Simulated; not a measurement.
Entries from a set of simulations; values are calculated unless marked as measured.

```
! title: The stack of 1T-HfS2 under 1T-MgCl2, shifted by a third of the diagonal under a gate
! method: plane-wave DFT, PBE-D3(BJ), built-in PAW (and 1 further level or step)
! program: unnamed code
! settings of one run: cutoff 420 eV, 48×48×1 k-mesh, Fermi-Dirac occupations, smearing width 0.02585 eV, 2 layers, stack of 1T-HfS2 under 1T-MgCl2, shifted by a third of the diagonal, gates one, above, added electrons 0, PAW set soft 2, distance from the layer to a gate 6 Å
! cost: 13 runs, 51 min in all on 4 threads of Arm Neoverse V1, shared host (the runs of this entry)
! notes: Spin-orbit coupling is left out, which matters for the bands of elements this heavy.
! gap with uncharged gates: 1.21 eV
! gate voltage at 11×10¹³ holes per cm²: -13.08 V
! gate voltage at 6×10¹³ electrons per cm²: +8.43 V
! total capacitance near 9×10¹³ holes per cm²: 1.66 µF/cm²
CELL_PARAMETERS angstrom
3.61851 0.00000 0.00000
-1.80926 3.13372 0.00000
0.00000 0.00000 47.27435
ATOMIC_POSITIONS crystal
S 0.66667 0.33333 0.40720
Hf 0.00000 0.00000 0.43797
S 0.33333 0.66667 0.46869
Cl 0.00000 0.00000 0.53438
Mg 0.33333 0.66667 0.56352
Cl 0.66667 0.33333 0.59280
```

[Logs are printed without paths, hosts, clocks, repeated set-up lines and the standing remarks that a program may print on its own settings, such as how far it seeks lower states.]

[Hosts, paths, dates, database ids (printed as entryN), source tags and the programs' standing remarks are cut or masked in the printed files.]

[Maps of the electrostatic potential energy from the program leave out the sawtooth potential of an applied field or a dipole correction, so their vacuum need not be flat; planar profiles and work functions include it.]
